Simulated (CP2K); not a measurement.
# Inner-shell spectrum of 2-mercaptopyridine, part 2 of 2

Where do the core excitations of 2-mercaptopyridine lie (S L₂,₃ edge), and which settings decide that?

CP2K 2026.2; core excitations of 2-mercaptopyridine by linear-response TDDFT with core-valence separation.

So far. Step 2 (Geometry): The optimisation converged. Bond lengths (Å): S1–C2 1.771, C2–C3 1.408, C2–N7 1.343, C3–C4 1.391, C4–C5 1.399, C5–C6 1.395, C6–N7 1.346, S–H 1.352, C–H 1.089 to 1.093. Step 4 (GW2X correction, S L₂,₃ edge): The lowest line over the strength cut lies at 166.92 eV, against 163.49 eV (PBEh(45%), aug-cc-pVDZ).

## Step 5: Another functional, S L₂,₃ edge

Level of this step: core excitations by linear-response TDDFT with core-valence separation, all-electron GAPW, BHandHLYP, spin-orbit coupling (CP2K).

Changed: functional from PBEh(45%) to BHandHLYP.

Contents of run.inp:

```
&GLOBAL
  PROJECT mol
  RUN_TYPE ENERGY
  PRINT_LEVEL LOW
  PREFERRED_DIAG_LIBRARY SCALAPACK
&END GLOBAL
&FORCE_EVAL
  &DFT
    BASIS_SET_FILE_NAME EMSL_BASIS_SETS
    POTENTIAL_FILE_NAME POTENTIAL
    AUTO_BASIS RI_XAS MEDIUM
    CHARGE 0
    &MGRID
      CUTOFF 300
      REL_CUTOFF 50
      NGRIDS 5
    &END MGRID
    &QS
      METHOD GAPW
    &END QS
    &POISSON
      PERIODIC NONE
      PSOLVER WAVELET
    &END POISSON
    &SCF
      SCF_GUESS ATOMIC
      EPS_SCF 1.0E-07
      MAX_SCF 60
    &END SCF
    &RELATIVISTIC
      METHOD ZORA
      ZORA_TYPE MP
      TRANSFORMATION ATOM
    &END RELATIVISTIC
    &XC
      &XC_FUNCTIONAL
        &HYB_GGA_XC_BHANDHLYP
        &END HYB_GGA_XC_BHANDHLYP
      &END XC_FUNCTIONAL
      &HF
        FRACTION 0.5
        &MEMORY
          MAX_MEMORY 4800
        &END MEMORY
      &END HF
    &END XC
    &XAS_TDP
      &DONOR_STATES
        DEFINE_EXCITED BY_INDEX
        ATOM_LIST 1
        STATE_TYPES 2p
        N_SEARCH 11
        LOCALIZE
      &END DONOR_STATES
      TAMM_DANCOFF T
      N_EXCITED 16
      EXCITATIONS RCS_SINGLET
      EXCITATIONS RCS_TRIPLET
      SOC
      GRID S 150 200
      &KERNEL
        RI_REGION 3
        &XC_FUNCTIONAL
          &HYB_GGA_XC_BHANDHLYP
          &END HYB_GGA_XC_BHANDHLYP
        &END XC_FUNCTIONAL
        &EXACT_EXCHANGE
          FRACTION 0.5
        &END EXACT_EXCHANGE
      &END KERNEL
    &END XAS_TDP
    &LOCALIZE
    &END LOCALIZE
  &END DFT
  &SUBSYS
    &CELL
      ABC 14 14 14
      PERIODIC NONE
    &END CELL
    &TOPOLOGY
      &CENTER_COORDINATES
      &END CENTER_COORDINATES
    &END TOPOLOGY
    &COORD
      S     2.829287    0.138714   -0.600431
      C     1.103797    0.012752   -0.221268
      C     0.290783    1.150539   -0.381442
      C    -1.062925    1.037255   -0.081323
      C    -1.563386   -0.190189    0.365774
      C    -0.672006   -1.256203    0.489977
      N     0.641102   -1.173329    0.206755
      H     3.073994   -1.153694   -0.289708
      H     0.714271    2.090767   -0.733082
      H    -1.721594    1.897921   -0.197331
      H    -2.616564   -0.319660    0.609329
      H    -1.016760   -2.234873    0.832749
    &END COORD
    &KIND S
      BASIS_SET aug-cc-pVDZ
      POTENTIAL ALL
    &END KIND
    &KIND C
      BASIS_SET aug-cc-pVDZ
      POTENTIAL ALL
    &END KIND
    &KIND N
      BASIS_SET aug-cc-pVDZ
      POTENTIAL ALL
    &END KIND
    &KIND H
      BASIS_SET aug-cc-pVDZ
      POTENTIAL ALL
    &END KIND
  &END SUBSYS
&END FORCE_EVAL
```

Run with:

```bash
OMP_NUM_THREADS=2 cp2k.psmp -i run.inp -o run.out
```

Numbers of over 12 decimals in the logs are rounded to 6 here.

Output:

```text
 [... SCF ...]
 Total energy:                                              -648.032522
 [...]
  # Start of calculations for donor state of type 2p for atom   1 of kind S
    The following localized MO(s) have been associated with the donor state(s)
    based on the overlap with the components of a minimal STO basis:
                                             Spin   MO index     overlap(sum)
                                                1          9          1.63349
[...]
1        11      1.000
    Calculations done:
    First singlet XAS excitation energy (eV):                164.731903
    First triplet XAS excitation energy (eV):                164.668346
    First SOC XAS excitation energy (eV):                    164.344677
  !===========================================================================!
  !     End of TDDFPT driven X-rays absorption spectroscopy calculations      !
  !===========================================================================!
 ENERGY| Total FORCE_EVAL ( QS ) energy [hartree]           -648.032522
```

The job ended after 1.8 min (2 threads of Arm Neoverse V1, shared host; peak memory 2.5 GiB; 3.2 min of CPU time).

The lowest line over the strength cut lies at 164.34 eV, against 163.49 eV (PBEh(45%), aug-cc-pVDZ).

## Step 6: Another basis, S L₂,₃ edge

Changed: basis from aug-cc-pVDZ to pc-1.

Contents of run.inp:

```
&GLOBAL
  PROJECT mol
  RUN_TYPE ENERGY
  PRINT_LEVEL LOW
  PREFERRED_DIAG_LIBRARY SCALAPACK
&END GLOBAL
&FORCE_EVAL
  &DFT
    BASIS_SET_FILE_NAME EMSL_BASIS_SETS
    POTENTIAL_FILE_NAME POTENTIAL
    AUTO_BASIS RI_XAS MEDIUM
    CHARGE 0
    &MGRID
      CUTOFF 300
      REL_CUTOFF 50
      NGRIDS 5
    &END MGRID
    &QS
      METHOD GAPW
    &END QS
    &POISSON
      PERIODIC NONE
      PSOLVER WAVELET
    &END POISSON
    &SCF
      SCF_GUESS ATOMIC
      EPS_SCF 1.0E-07
      MAX_SCF 60
    &END SCF
    &RELATIVISTIC
      METHOD ZORA
      ZORA_TYPE MP
      TRANSFORMATION ATOM
    &END RELATIVISTIC
    &XC
      &XC_FUNCTIONAL
        &HYB_GGA_XC_PBEH
          _BETA 0.45
        &END HYB_GGA_XC_PBEH
      &END XC_FUNCTIONAL
      &HF
        FRACTION 0.45
        &MEMORY
          MAX_MEMORY 4800
        &END MEMORY
      &END HF
    &END XC
    &XAS_TDP
      &DONOR_STATES
        DEFINE_EXCITED BY_INDEX
        ATOM_LIST 1
        STATE_TYPES 2p
        N_SEARCH 11
        LOCALIZE
      &END DONOR_STATES
      TAMM_DANCOFF T
      N_EXCITED 16
      EXCITATIONS RCS_SINGLET
      EXCITATIONS RCS_TRIPLET
      SOC
      GRID S 150 200
      &KERNEL
        RI_REGION 3
        &XC_FUNCTIONAL
          &HYB_GGA_XC_PBEH
            _BETA 0.45
          &END HYB_GGA_XC_PBEH
        &END XC_FUNCTIONAL
        &EXACT_EXCHANGE
          FRACTION 0.45
        &END EXACT_EXCHANGE
      &END KERNEL
    &END XAS_TDP
    &LOCALIZE
    &END LOCALIZE
  &END DFT
  &SUBSYS
    &CELL
      ABC 14 14 14
      PERIODIC NONE
    &END CELL
    &TOPOLOGY
      &CENTER_COORDINATES
      &END CENTER_COORDINATES
    &END TOPOLOGY
    &COORD
      S     2.829287    0.138714   -0.600431
      C     1.103797    0.012752   -0.221268
      C     0.290783    1.150539   -0.381442
      C    -1.062925    1.037255   -0.081323
      C    -1.563386   -0.190189    0.365774
      C    -0.672006   -1.256203    0.489977
      N     0.641102   -1.173329    0.206755
      H     3.073994   -1.153694   -0.289708
      H     0.714271    2.090767   -0.733082
      H    -1.721594    1.897921   -0.197331
      H    -2.616564   -0.319660    0.609329
      H    -1.016760   -2.234873    0.832749
    &END COORD
    &KIND S
      BASIS_SET pc-1
      POTENTIAL ALL
    &END KIND
    &KIND C
      BASIS_SET pc-1
      POTENTIAL ALL
    &END KIND
    &KIND N
      BASIS_SET pc-1
      POTENTIAL ALL
    &END KIND
    &KIND H
      BASIS_SET pc-1
      POTENTIAL ALL
    &END KIND
  &END SUBSYS
&END FORCE_EVAL
```

Output:

```text
 [... SCF ...]
 Total energy:                                              -647.731274
 [...]
  # Start of calculations for donor state of type 2p for atom   1 of kind S
    The following localized MO(s) have been associated with the donor state(s)
    based on the overlap with the components of a minimal STO basis:
                                             Spin   MO index     overlap(sum)
                                                1          9          1.62150
[...]
1        11      1.000
    Calculations done:
    First singlet XAS excitation energy (eV):                163.252258
    First triplet XAS excitation energy (eV):                163.051502
    First SOC XAS excitation energy (eV):                    162.686261
  !===========================================================================!
  !     End of TDDFPT driven X-rays absorption spectroscopy calculations      !
  !===========================================================================!
 ENERGY| Total FORCE_EVAL ( QS ) energy [hartree]           -647.731274
```

Elapsed: 58 s, on 2 threads; peak memory 1.6 GiB; 91 s of CPU time.

The lowest line over the strength cut lies at 162.87 eV, against 163.49 eV (PBEh(45%), aug-cc-pVDZ).

```tsv
atom	energy (eV)	states	strength, one atom
S1 (bonded to C and H)	162.87	1	0.0021
	163.16	1	0.0016
	163.97	1	0.0017
	164.15	1	0.0004
```

## Step 7: A changed run, S L₂,₃ edge

In this try the input is made faulty on purpose, to show what that does.

Contents of run.inp:

```
&GLOBAL
  PROJECT mol
  RUN_TYPE ENERGY
  PRINT_LEVEL LOW
  PREFERRED_DIAG_LIBRARY SCALAPACK
&END GLOBAL
&FORCE_EVAL
  &DFT
    BASIS_SET_FILE_NAME EMSL_BASIS_SETS
    POTENTIAL_FILE_NAME POTENTIAL
    AUTO_BASIS RI_XAS MEDIUM
    CHARGE 0
    &MGRID
      CUTOFF 300
      REL_CUTOFF 50
      NGRIDS 5
    &END MGRID
    &QS
      METHOD GAPW
    &END QS
    &POISSON
      PERIODIC NONE
      PSOLVER WAVELET
    &END POISSON
    &SCF
      SCF_GUESS ATOMIC
      EPS_SCF 1.0E-07
      MAX_SCF 60
    &END SCF
    &RELATIVISTIC
      METHOD ZORA
      ZORA_TYPE MP
      TRANSFORMATION ATOM
    &END RELATIVISTIC
    &XC
      &XC_FUNCTIONAL
        &HYB_GGA_XC_PBEH
          _BETA 0.45
        &END HYB_GGA_XC_PBEH
      &END XC_FUNCTIONAL
      &HF
        FRACTION 0.45
        &MEMORY
          MAX_MEMORY 4800
        &END MEMORY
      &END HF
    &END XC
    &XAS_TDP
      &DONOR_STATES
        DEFINE_EXCITED BY_INDEX
        ATOM_LIST 1
        STATE_TYPES 2p
        N_SEARCH 11
        LOCALIZE
      &END DONOR_STATES
      TAMM_DANCOFF T
      N_EXCITED 16
      EXCITATIONS RCS_SINGLET
      EXCITATIONS RCS_TRIPLET
      SOC
      GRID S 150 200
      &KERNEL
        RI_REGION 3
        &XC_FUNCTIONAL
          &HYB_GGA_XC_PBEH
            _BETA 0.45
          &END HYB_GGA_XC_PBEH
        &END XC_FUNCTIONAL
        &EXACT_EXCHANGE
          FRACTION 0.45
        &END EXACT_EXCHANGE
      &END KERNEL
    &END XAS_TDP
    &LOCALIZE
    &END LOCALIZE
  &END DFT
  &SUBSYS
    &CELL
      ABC 14 14 14
      PERIODIC NONE
    &END CELL
    &TOPOLOGY
      &CENTER_COORDINATES
      &END CENTER_COORDINATES
    &END TOPOLOGY
    &COORD
      S     2.829287    0.138714   -0.600431
      C     1.103797    0.012752   -0.221268
      C     0.290783    1.150539   -0.381442
      C    -1.062925    1.037255   -0.081323
      C    -1.563386   -0.190189    0.365774
      C    -0.672006   -1.256203    0.489977
      N     0.641102   -1.173329    0.206755
      H     3.073994   -1.153694   -0.289708
      H     0.714271    2.090767   -0.733082
      H    -1.721594    1.897921   -0.197331
      H    -2.616564   -0.319660    0.609329
      H    -1.016760   -2.234873    0.832749
    &END COORD
    &KIND S
      BASIS_SET 3-21G*
      POTENTIAL ALL
    &END KIND
    &KIND C
      BASIS_SET 3-21G*
      POTENTIAL ALL
    &END KIND
    &KIND N
      BASIS_SET 3-21G*
      POTENTIAL ALL
    &END KIND
    &KIND H
      BASIS_SET 3-21G*
      POTENTIAL ALL
    &END KIND
  &END SUBSYS
&END FORCE_EVAL
```

Output:

```text
 [... SCF ...]
 Total energy:                                              -644.331818
 [...]
  # Start of calculations for donor state of type 2p for atom   1 of kind S
    The following localized MO(s) have been associated with the donor state(s)
    based on the overlap with the components of a minimal STO basis:
                                             Spin   MO index     overlap(sum)
                                                1          9          1.61970
[...]
1        11      1.000
    Calculations done:
    First singlet XAS excitation energy (eV):                161.769831
    First triplet XAS excitation energy (eV):                161.586109
    First SOC XAS excitation energy (eV):                    161.263664
  !===========================================================================!
  !     End of TDDFPT driven X-rays absorption spectroscopy calculations      !
  !===========================================================================!
 ENERGY| Total FORCE_EVAL ( QS ) energy [hartree]           -644.331818
```

Elapsed: 49 s, on 2 threads; peak memory 1.5 GiB.

The input has a fault: the basis is far too small. The lowest line over the strength cut lies at 161.45 eV, against 163.49 eV (PBEh(45%), aug-cc-pVDZ).

```tsv
atom	energy (eV)	states	strength, one atom
S1 (bonded to C and H)	161.45	1	0.0025
	161.72	1	0.0017
	162.41	1	0.0023
	162.74	1	0.0038
```

## Step 8: The S L₂,₃ edge level by level

```tsv
level	exact exchange (%)	S1 (eV)
PBEh(45%)	45	163.6
BHandHLYP	50	164.4
PBEh(45%) + GW2X	45	167.0
```

First maxima of the broadened partial spectra.

## Step 9: What came out

```
S L₂,₃ edge, leading lines, PBEh(45%) + GW2X : S1 168.31 eV
```

Lines are vertical, at one geometry, with no vibrational structure. GW2X ionisation energies and lines can be off by 1 to 2 eV either way, and a good line position may hide errors that cancel. Rydberg lines, and the discretised continuum above threshold, depend on the basis and the box.

[Banner, clock and machine lines of the logs are left out without a mark of their own.]

[Logs are printed without paths, hosts, clocks, repeated set-up lines and the standing remarks that a program may print on its own settings, such as how far it seeks lower states.]

[Hosts, paths, dates, database ids (printed as entryN), source tags and the programs' standing remarks are cut or masked in the printed files.]
